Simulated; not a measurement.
# LiY (built on the sites of a database entry of ScAg): cost and accuracy of phonon frequencies, part 3 of 3

Which level is worth its cost for the vibrations of LiY (built on the sites of a database entry of ScAg)?

DFT PBEsol, scalar-relativistic, plane waves, PAW (the session's first sound run).

So far. Step 8 (Relaxation at the next level, cutoff 420 eV, level PBE …): The volume is 25.82 Å³/atom, +3.5 % against the base level. Step 9 (Phonons at this level, cutoff 420 eV, level PBE, PAW): The highest optical mode at the zone centre (no LO-TO term) is 323.0 cm⁻¹, -8.6 cm⁻¹ against the base run, at a volume +3.5 % from the base. Acoustic zeros apart, the lowest mode solved is real, 60.8 cm⁻¹.

The structure was built from a prototype and need not be the compound's stable phase.

## (10) Relaxation at the next level, cutoff 420 eV, level PBE+D4, PAW

PBE is the common GGA; it tends to give cells a little large. A dispersion correction is added, which pulls weakly bound parts together and so changes the cell and the soft modes. The cell is relaxed at this level first, starting from the base cell; the level goes from PBEsol, PAW to PBE+D4, PAW. More than one thing changes, so a shift can't be laid on one alone.

This step: DFT PBE+D4, scalar-relativistic, plane waves, PAW.

The input, input.yaml:

```yaml
crystal:
  lattice:
    - [3.6816033928, 0.0, 0.0]
    - [0.0, 3.6816033928, 0.0]
    - [0.0, 0.0, 3.6816033928]
  atoms:
    - { symbol: "Y", position: [0.5, 0.5, 0.5] }
    - { symbol: Li, position: [0.0, 0.0, 0.0] }
kpoints:
  mp_grid: { grid: [12, 12, 12] }
hamiltonian:
  xc: pbe
  dispersion: d4
scf:
  occupations: { method: methfessel_paxton, width: 0.2 }
output:
  forces: true
  stress: true
  eigenvalues: true
relax:
  adjacent_minimum: "off"
  f_tol: 0.001
  max_steps: 60
  cell: { stress_tol: 0.01 }
```

Command:

```bash
$ dft run input.yaml --threads 8 --pin off --max-ram 14336MiB --backend cpu --events-out ev --progress --plain --runs-dir out
```

Numbers of over 12 decimals in the logs are rounded to 6 here.

The program printed:

```text
[...]
Crystal: 2 atoms, lattice volume = 49.901 Å³
Basis set: ecut = 420 eV, 949 PW (Γ), exchange–correlation on 50×50×50 points (8 copies of the dense FFT grid, shifted against one another)
Bands: 11, of which v1, the nominal top of the filled ones, is band 7 counted from 1 (6 counted from 0)
Symmetry: 48 space group operations
[...]
k-points: 84 of 1728
[...]
k-point 83: bands = [... 3 lower, -16.5278, -16.5278, 5.6479, 5.6479, 5.6479, 11.0610, 11.0610, 11.0610]
--- Relaxed structure (3 steps of the walk, 3 accepted, 1 SCFs on fresh bases) ---
[...]
cell:  # Å, volume = 50.4699 Å³
    - [3.695537, 0, 0]
    - [0, 3.695537, 0]
    - [0, 0, 3.695537]
  atoms:
    - { symbol: Y, position: [0.5, 0.5, 0.5] }
    - { symbol: Li, position: [0, 0, 0] }
[key lines of the parts left out:]
SCF converged after 6 iterations
Free energy (F): -4053.332757 eV
Fermi energy:    6.543791 eV
P = ⅓ Tr σ = -0.0012 GPa (-0.012 kbar)
```

It took 1.7 s on 8 threads of Arm Neoverse V2, shared host; peak memory 0.39 GiB.

The steps of the relaxation:

| step | energy less that of the first step (eV) | largest force component (eV/Å) | pressure (GPa) | volume (Å³) |
| --- | --- | --- | --- | --- |
| 1 | 0.0000 | 0.0000 | 0.37 | 49.90 |
| 2 | -0.0006 | 0.0000 | -0.08 | 50.59 |
| 3 | -0.0006 | 0.0000 | 0.00 | 50.47 |
| 4* | -0.0007 | 0.0000 | 0.00 | 50.47 |

Relaxation steps marked * repeat the geometry before them on a plane-wave basis chosen anew for their cell, so energy and pressure can jump there.

Forces are held to the 48 operations that the run works with; a distortion that breaks them can't arise in this run.

| conventional cell, symmetrised | before | after | change |
| --- | --- | --- | --- |
| a (Å) | 3.682 | 3.696 | +0.4 % |
| b (Å) | 3.682 | 3.696 | +0.4 % |
| c (Å) | 3.682 | 3.696 | +0.4 % |
| volume (Å³/atom) | 24.95 | 25.23 | +1.1 % |

Final coordinates:

```
Y Li
1.0
     3.69554    0.00000    0.00000
     0.00000    3.69554    0.00000
     0.00000    0.00000    3.69554
Y Li
1 1
Direct
  0.50000 0.50000 0.50000
  0.00000 0.00000 0.00000
```

The volume is 25.23 Å³/atom, +1.1 % against the base level.

## (11) Phonons at this level, cutoff 420 eV, level PBE+D4, PAW

Phonons at this level's own cell.

input.yaml, the sections that differ from step 10:

```yaml
crystal:
  lattice:
    - [3.6955372688, 0.0, 0.0]
    - [0.0, 3.6955372688, 0.0]
    - [0.0, 0.0, 3.6955372688]
  atoms:
    - { symbol: "Y", position: [0.5, 0.5, 0.5] }
    - { symbol: Li, position: [0.0, 0.0, 0.0] }
output:
  eigenvalues: true
phonons:
  method: dfpt
  qmesh: [2, 2, 2]
  temperatures: { t_max: 1000, t_step: 50 }
  qpath:
    path:
      - [[0.0, 0.0, 0.0], [0.0, 0.5, 0.0], [0.5, 0.5, 0.0], [0.0, 0.0, 0.0], [0.5, 0.5, 0.5], [0.0, 0.5, 0.0]]
      - [[0.5, 0.5, 0.5], [0.5, 0.5, 0.0]]
    npoints: 10
# kpoints, hamiltonian, scf: as in step 10
# relax: removed
```

The program printed:

```text
[...]
Crystal: 2 atoms, lattice volume = 50.470 Å³
Basis set: ecut = 420 eV, 1021 PW (Γ), exchange–correlation on 50×50×50 points (8 copies of the dense FFT grid, shifted against one another)
Bands: 11, of which v1, the nominal top of the filled ones, is band 7 counted from 1 (6 counted from 0)
Symmetry: 48 space group operations
k-points: 84 of 1728
[...]
ASR residual per site (eV/Å²): 5.95e-5 3.68e-5
  Γ frequencies (cm⁻¹): 0.00 0.00 0.00 330.47 330.47 330.47
--- Phonons (arbitrary-q DFPT): 4 irreducible q on the 2×2×2 mesh ---
[...]
interpolated dispersion: 62 rows × 6 modes
[...]
[key lines of the parts left out:]
SCF converged after 8 iterations
Free energy (F): -4053.332757 eV
Fermi energy:    6.543790 eV
```

It took 18 s on 8 threads; peak memory 0.76 GiB; 2.1 min of CPU time.

The highest optical mode at the zone centre (no LO-TO term) is 330.5 cm⁻¹, -1.1 cm⁻¹ against the base run, at a volume +1.1 % from the base. Acoustic zeros apart, the lowest mode solved is real, 61.3 cm⁻¹.

## (12) Relaxation at the next level, cutoff 1006.82 eV, level PBEsol, PseudoDojo NC

Norm-conserving potentials of the PseudoDojo family are used (some regenerated from its inputs), which need a higher cutoff. With all else kept, this tests the treatment of the core. The cell is relaxed at this level first, starting from the base cell; the level goes from PBEsol, PAW to PBEsol, PseudoDojo NC, with a cutoff of 1007 eV.

This step: DFT PBEsol, scalar-relativistic, plane waves, PseudoDojo norm-conserving pseudopotentials.

The input, input.yaml:

```yaml
crystal:
  lattice:
    - [3.6816033928, 0.0, 0.0]
    - [0.0, 3.6816033928, 0.0]
    - [0.0, 0.0, 3.6816033928]
  atoms:
    - { symbol: "Y", position: [0.5, 0.5, 0.5] }
    - { symbol: Li, position: [0.0, 0.0, 0.0] }
kpoints:
  mp_grid: { grid: [12, 12, 12] }
hamiltonian:
  xc: pbesol
  pseudopotentials: { kind: nc, accuracy: standard }
scf:
  occupations: { method: methfessel_paxton, width: 0.2 }
output:
  forces: true
  stress: true
  eigenvalues: true
relax:
  adjacent_minimum: "off"
  f_tol: 0.001
  max_steps: 60
  cell: { stress_tol: 0.01 }
```

The program printed:

```text
[...]
Crystal: 2 atoms, lattice volume = 49.901 Å³
Basis set: ecut = 1006.821291 eV, 3695 PW (Γ), exchange–correlation on 80×80×80 points (8 copies of the dense FFT grid, shifted against one another)
Bands: 11, of which v1, the nominal top of the filled ones, is band 7 counted from 1 (6 counted from 0)
Symmetry: 48 space group operations
[...]
k-points: 84 of 1728
[...]
k-point 83: bands = [... 3 lower, -16.3460, -16.3460, 5.7310, 5.7310, 5.7310, 11.1917, 11.1917, 11.1917]
--- Relaxed structure (2 steps of the walk, 2 accepted, 1 SCFs on fresh bases) ---
[...]
cell:  # Å, volume = 49.9517 Å³
    - [3.682844, 0, 0.0]
    - [0, 3.682844, 0]
    - [0.0, 0, 3.682844]
  atoms:
    - { symbol: Y, position: [0.5, 0.5, 0.5] }
    - { symbol: Li, position: [0, 0, 0] }
[key lines of the parts left out:]
SCF converged after 4 iterations
Free energy (F): -1304.100129 eV
Fermi energy:    6.631752 eV
P = ⅓ Tr σ = -0.0056 GPa (-0.056 kbar)
```

The job ended after 2.9 s (8 threads; peak memory 0.53 GiB).

Little changed from the start: no atom moved by 0.005 Å and no cell edge by 0.1 %.

The volume is 24.98 Å³/atom, +0.1 % against the base level.

## (13) Phonons at this level, cutoff 1006.82 eV, level PBEsol, PseudoDojo NC

Phonons at this level's own cell.

input.yaml, the sections that differ from step 12:

```yaml
crystal:
  lattice:
    - [3.6828437533, 0.0, 0.0]
    - [0.0, 3.6828437533, 0.0]
    - [0.0, 0.0, 3.6828437533]
  atoms:
    - { symbol: "Y", position: [0.5, 0.5, 0.5] }
    - { symbol: Li, position: [0.0, 0.0, 0.0] }
output:
  eigenvalues: true
phonons:
  method: dfpt
  qmesh: [2, 2, 2]
  temperatures: { t_max: 1000, t_step: 50 }
  qpath:
    path:
      - [[0.0, 0.0, 0.0], [0.0, 0.5, 0.0], [0.5, 0.5, 0.0], [0.0, 0.0, 0.0], [0.5, 0.5, 0.5], [0.0, 0.5, 0.0]]
      - [[0.5, 0.5, 0.5], [0.5, 0.5, 0.0]]
    npoints: 10
# kpoints, hamiltonian, scf: as in step 12
# relax: removed
```

The program printed:

```text
[...]
Crystal: 2 atoms, lattice volume = 49.952 Å³
Basis set: ecut = 1006.821291 eV, 3695 PW (Γ), exchange–correlation on 80×80×80 points (8 copies of the dense FFT grid, shifted against one another)
Bands: 11, of which v1, the nominal top of the filled ones, is band 7 counted from 1 (6 counted from 0)
Symmetry: 48 space group operations
k-points: 84 of 1728
[...]
k-point 83: bands = [... 3 lower, -16.3460, -16.3460, 5.7310, 5.7310, 5.7310, 11.1917, 11.1917, 11.1917]
[...]
ASR residual: 1.803e-4 → 0.000e0 eV/Å²; symmetrization residual: 1.384e-6 eV/Å²
  ASR residual per site (eV/Å²): 1.80e-4 1.37e-5
  Γ frequencies (cm⁻¹): 0.00 0.00 0.00 331.37 331.37 331.37
--- Phonons (arbitrary-q DFPT): 4 irreducible q on the 2×2×2 mesh ---
[...]
interpolated dispersion: 62 rows × 6 modes
[...]
[key lines of the parts left out:]
SCF converged after 8 iterations
Free energy (F): -1304.100129 eV
Fermi energy:    6.631753 eV
```

It took 34 s on 8 threads; peak memory 1.6 GiB.

The highest optical mode at the zone centre (no LO-TO term) is 331.4 cm⁻¹, -0.2 cm⁻¹ against the base run, at a volume +0.1 % from the base. Acoustic zeros apart, the lowest mode solved is real, 63.4 cm⁻¹.

## (14) Relaxation at the next level, cutoff 250 eV, level PBEsol, PAW, 250 eV

This rung keeps the level and lowers the cutoff, to see what a cheap basis costs in accuracy. The cell is relaxed at this level first, starting from the base cell; the level goes from PBEsol, PAW to PBEsol, PAW, 250 eV, with a cutoff of 250 eV.

This step: DFT PBEsol, scalar-relativistic, plane waves, PAW.

The input, input.yaml:

```yaml
crystal:
  lattice:
    - [3.6816033928, 0.0, 0.0]
    - [0.0, 3.6816033928, 0.0]
    - [0.0, 0.0, 3.6816033928]
  atoms:
    - { symbol: "Y", position: [0.5, 0.5, 0.5] }
    - { symbol: Li, position: [0.0, 0.0, 0.0] }
kpoints:
  mp_grid: { grid: [12, 12, 12] }
hamiltonian:
  xc: pbesol
scf:
  occupations: { method: methfessel_paxton, width: 0.2 }
output:
  forces: true
  stress: true
  eigenvalues: true
basis:
  ecutwfc: 250.0
relax:
  adjacent_minimum: "off"
  f_tol: 0.001
  max_steps: 60
  cell: { stress_tol: 0.01 }
```

The program printed:

```text
Warning: basis.ecutwfc = 250 eV is below the records' recommended 420 eV, and the density's cutoff is lower with it unless basis.ecutrho_ratio is high enough to keep the records' density cutoff: compare with a run at a higher cutoff
[...]
Crystal: 2 atoms, lattice volume = 49.901 Å³
[...]
k-point 83: bands = [... 3 lower, -16.4563, -16.4563, 5.6411, 5.6411, 5.6411, 11.1060, 11.1060, 11.1060]
--- Relaxed structure (4 steps of the walk, 4 accepted, 2 SCFs on fresh bases) ---
[...]
cell:  # Å, volume = 49.9598 Å³
    - [3.683045, 0, 0]
    - [0, 3.683045, 0]
    - [0, 0, 3.683045]
  atoms:
    - { symbol: Y, position: [0.5, 0.5, 0.5] }
    - { symbol: Li, position: [0, 0, 0] }
[key lines of the parts left out:]
SCF converged after 5 iterations
Free energy (F): -3997.651302 eV
Fermi energy:    6.541497 eV
P = ⅓ Tr σ = 0.0044 GPa (0.044 kbar)
```

The job ended after 1.4 s (8 threads; peak memory 0.32 GiB; 7.5 s of CPU time).

The volume is 24.98 Å³/atom, +0.1 % against the base level.

## (15) Phonons at this level, cutoff 250 eV, level PBEsol, PAW, 250 eV

Phonons at this level's own cell.

input.yaml, the sections that differ from step 14:

```yaml
crystal:
  lattice:
    - [3.6830450997, 0.0, 0.0]
    - [0.0, 3.6830450997, 0.0]
    - [0.0, 0.0, 3.6830450997]
  atoms:
    - { symbol: "Y", position: [0.5, 0.5, 0.5] }
    - { symbol: Li, position: [0.0, 0.0, 0.0] }
output:
  eigenvalues: true
phonons:
  method: dfpt
  qmesh: [2, 2, 2]
  temperatures: { t_max: 1000, t_step: 50 }
  qpath:
    path:
      - [[0.0, 0.0, 0.0], [0.0, 0.5, 0.0], [0.5, 0.5, 0.0], [0.0, 0.0, 0.0], [0.5, 0.5, 0.5], [0.0, 0.5, 0.0]]
      - [[0.5, 0.5, 0.5], [0.5, 0.5, 0.0]]
    npoints: 10
# kpoints, hamiltonian, scf, basis: as in step 14
# relax: removed
```

The program printed:

```text
[...]
Crystal: 2 atoms, lattice volume = 49.960 Å³
Basis set: ecut = 250 eV, 461 PW (Γ), exchange–correlation on 40×40×40 points (8 copies of the dense FFT grid, shifted against one another)
Bands: 11, of which v1, the nominal top of the filled ones, is band 7 counted from 1 (6 counted from 0)
Symmetry: 48 space group operations
k-points: 84 of 1728
[...]
k-point 83: bands = [... 3 lower, -16.4563, -16.4563, 5.6411, 5.6411, 5.6411, 11.1060, 11.1060, 11.1060]
[...]
ASR residual: 1.014e-4 → 0.000e0 eV/Å²; symmetrization residual: 8.491e-7 eV/Å²
  ASR residual per site (eV/Å²): 5.35e-6 1.01e-4
  Γ frequencies (cm⁻¹): 0.00 0.00 0.00 328.19 328.19 328.19
--- Phonons (arbitrary-q DFPT): 4 irreducible q on the 2×2×2 mesh ---
[...]
interpolated dispersion: 62 rows × 6 modes
[...]
[key lines of the parts left out:]
SCF converged after 8 iterations
Free energy (F): -3997.651302 eV
Fermi energy:    6.541497 eV
```

Wall time 8.1 s (8 threads); peak memory 0.58 GiB; 52 s of CPU time.

The highest optical mode at the zone centre (no LO-TO term) is 328.2 cm⁻¹, -3.4 cm⁻¹ against the base run, at a volume +0.1 % from the base. Acoustic zeros apart, the lowest mode solved is real, 64.2 cm⁻¹.

## (16) Side by side

Times are for 8 threads of Arm Neoverse V2, shared host. The series side by side:

| no. | level | highest optical mode at the zone centre (no LO-TO term) (cm⁻¹) | volume per atom (Å³) | time | memory (GiB) |
| --- | --- | --- | --- | --- | --- |
| 1 | PBEsol, PAW | 331.6 | 24.95 | 17 s | 0.76 |
| 2 | LDA, PAW | 337.8 | 23.83 | 17 s | 0.73 |
| 3 | PBE, PAW | 323.0 | 25.82 | 18 s | 0.78 |
| 4 | PBE+D4, PAW | 330.5 | 25.23 | 18 s | 0.76 |
| 5 | PBEsol, PseudoDojo NC | 331.4 | 24.98 | 34 s | 1.6 |
| 6 | PBEsol, PAW, 250 eV | 328.2 | 24.98 | 8.1 s | 0.58 |

The runs together. The phonon density of states by wavenumber; read off at these points; values in 1/cm⁻¹/cell:

| wavenumber (cm⁻¹) | PBEsol, PAW | LDA, PAW | PBE, PAW | PBE+D4, PAW | PBEsol, PseudoDojo NC | PBEsol, PAW, 250 eV |
| --- | --- | --- | --- | --- | --- | --- |
| 20.0 | 0.00150 | 0.00157 | 0.00140 | 0.00136 | 0.00149 | 0.00149 |
| 40.0 | 0.00703 | 0.00730 | 0.00683 | 0.00651 | 0.00702 | 0.00711 |
| 60.0 | 0.0217 | 0.0219 | 0.0236 | 0.0215 | 0.0216 | 0.0222 |
| 77.5 | 0.0768 | 0.0762 | 0.0789 | 0.0756 | 0.0769 | 0.0782 |
| 80.0 | 0.0715 | 0.0735 | 0.0699 | 0.0687 | 0.0715 | 0.0718 |
| 87.5 | 0.0680 | 0.0714 | 0.0768 | 0.0518 | 0.0677 | 0.0760 |
| 92.5 | 0.081 | 0.0792 | 0.0709 | 0.0935 | 0.0815 | 0.0727 |
| 100.0 | 0.0266 | 0.0261 | 0.0253 | 0.0321 | 0.0266 | 0.0252 |
| 120.0 | 0.00788 | 0.00796 | 0.0072 | 0.00844 | 0.00788 | 0.00739 |
| 140.0 | 0 | 0 | 0 | 0 | 0 | 0 |
| 160.0 | 0 | 0 | 0 | 0 | 0 | 0 |
| 180.0 | 0 | 0 | 0 | 0 | 0 | 0 |
| 200.0 | 0 | 0 | 0 | 0 | 0 | 0 |
| 220.0 | 0 | 0 | 0 | 0 | 0 | 0 |
| 240.0 | 0 | 0 | 0 | 0 | 0 | 0 |
| 260.0 | 0.00162 | 6.8e-4 | 0.0312 | 0.00415 | 0.00156 | 0.0107 |
| 272.5 | 0.0618 | 0.0515 | 0.0465 | 0.0642 | 0.0615 | 0.06 |
| 280.0 | 0.0494 | 0.0511 | 0.0356 | 0.0452 | 0.0498 | 0.0385 |
| 300.0 | 0.0322 | 0.0304 | 0.0334 | 0.0317 | 0.0324 | 0.0316 |
| 320.0 | 0.0506 | 0.0376 | 0.0597 | 0.0522 | 0.0513 | 0.0592 |
| 327.5 | 0.0696 | 0.0568 | 0.0168 | 0.0661 | 0.0689 | 0.0430 |
| 332.5 | 0.0245 | 0.0636 | 0.00877 | 0.0205 | 0.0235 | 0.0152 |
| 340.0 | 0.00800 | 0.0191 | - | 0.00722 | 0.00768 | 0.0043 |

The runs together, line C_V. C_V against temperature; values in J/mol-atom/K:

| temperature (K) | PBEsol, PAW | LDA, PAW | PBE, PAW | PBE+D4, PAW | PBEsol, PseudoDojo NC | PBEsol, PAW, 250 eV |
| --- | --- | --- | --- | --- | --- | --- |
| 0 | 0 | 0 | 0 | 0 | 0 | 0 |
| 50 | 8.27 | 8.25 | 8.36 | 8.19 | 8.27 | 8.32 |
| 100 | 14.3 | 14.2 | 14.5 | 14.3 | 14.3 | 14.4 |
| 150 | 18.3 | 18.2 | 18.5 | 18.3 | 18.3 | 18.4 |
| 200 | 20.7 | 20.6 | 20.8 | 20.7 | 20.7 | 20.7 |
| 250 | 22.0 | 21.9 | 22.1 | 22.0 | 22.0 | 22.1 |
| 300 | 22.8 | 22.8 | 22.9 | 22.8 | 22.8 | 22.9 |
| 350 | 23.3 | 23.3 | 23.4 | 23.3 | 23.3 | 23.4 |
| 400 | 23.7 | 23.7 | 23.7 | 23.7 | 23.7 | 23.7 |
| 450 | 23.9 | 23.9 | 24.0 | 23.9 | 23.9 | 24.0 |
| 500 | 24.1 | 24.1 | 24.2 | 24.1 | 24.1 | 24.1 |
| 550 | 24.3 | 24.2 | 24.3 | 24.3 | 24.3 | 24.3 |
| 600 | 24.4 | 24.4 | 24.4 | 24.4 | 24.4 | 24.4 |
| 650 | 24.5 | 24.4 | 24.5 | 24.5 | 24.5 | 24.5 |
| 700 | 24.5 | 24.5 | 24.5 | 24.5 | 24.5 | 24.5 |
| 750 | 24.6 | 24.6 | 24.6 | 24.6 | 24.6 | 24.6 |
| 800 | 24.6 | 24.6 | 24.6 | 24.6 | 24.6 | 24.6 |
| 850 | 24.7 | 24.6 | 24.7 | 24.7 | 24.7 | 24.7 |
| 900 | 24.7 | 24.7 | 24.7 | 24.7 | 24.7 | 24.7 |
| 950 | 24.7 | 24.7 | 24.7 | 24.7 | 24.7 | 24.7 |
| 1000 | 24.7 | 24.7 | 24.7 | 24.7 | 24.7 | 24.7 |

## (17) The ladder

All rungs together, with their cost.

Cost is the CPU time of the rung's last relaxation and its phonon run. Ladder, by row:

| level | volume (Å³/atom) | gap on mesh (eV) | highest optical mode at Γ (cm⁻¹) | lowest solved mode, acoustic zeros apart (cm⁻¹) | highest frequency (cm⁻¹) | zero-point energy (eV/cell) | mean ε∞ | core-minutes |
| --- | --- | --- | --- | --- | --- | --- | --- | --- |
| PBEsol, PAW | 24.95 | 0 | 331.6 | 63.4 | 344.6 | 0.07107 | – | 2.2 |
| LDA, PAW | 23.83 | 0 | 337.8 | 65.7 | 350.7 | 0.07168 | – | 2.2 |
| PBE, PAW | 25.82 | 0 | 323 | 60.8 | 337.3 | 0.06951 | – | 2.3 |
| PBE+D4, PAW | 25.23 | 0 | 330.5 | 61.3 | 344.1 | 0.07105 | – | 2.3 |
| PBEsol, PseudoDojo NC | 24.98 | 0 | 331.4 | 63.4 | 344.4 | 0.07105 | – | 4.6 |
| PBEsol, PAW, 250 eV | 24.98 | 0 | 328.2 | 64.2 | 342 | 0.0703 | – | 1 |

## (18) Summary of results

| Property | Result |
| --- | --- |
| highest optical mode at the zone centre (no LO-TO term), PBEsol, PAW | 332 cm⁻¹ |
| highest optical mode at the zone centre (no LO-TO term), LDA, PAW | 338 cm⁻¹ |
| highest optical mode at the zone centre (no LO-TO term), PBE, PAW | 323 cm⁻¹ |
| highest optical mode at the zone centre (no LO-TO term), PBE+D4, PAW | 330 cm⁻¹ |
| highest optical mode at the zone centre (no LO-TO term), PBEsol, PseudoDojo NC | 331 cm⁻¹ |
| highest optical mode at the zone centre (no LO-TO term), PBEsol, PAW, 250 eV | 328 cm⁻¹ |

**Reading.** Across the rungs the highest optical mode at the zone centre (no LO-TO term) spans 323 cm⁻¹ (PBE, PAW) to 338 cm⁻¹ (LDA, PAW), a spread of 4.4 % of the base value, while the cell spans 23.83 (LDA, PAW) to 25.82 Å³/atom (PBE, PAW). The phonon runs cost from 52 s (PBEsol, PAW, 250 eV) to 4.3 min (PBEsol, PseudoDojo NC) of CPU time. With no gap, or one that is small against the smearing, the frequencies hang on the k mesh and the smearing, most of all near Kohn anomalies. The program warns that a cutoff lies under the one recommended for the potentials. In the phonons the program treats the change of the C6 weights of the dispersion term with coordination only in part. The starting cell was built on a prototype and not taken from a measurement, so the phase need not exist. These are harmonic frequencies at zero temperature: anharmonic shifts, linewidths and thermal expansion are left out.

[Logs are printed without paths, hosts, clocks, repeated set-up lines and the standing remarks that a program may print on its own settings, such as how far it seeks lower states.]

[Hosts, paths, dates, database ids (printed as entryN), source tags and the programs' standing remarks are cut or masked in the printed files.]
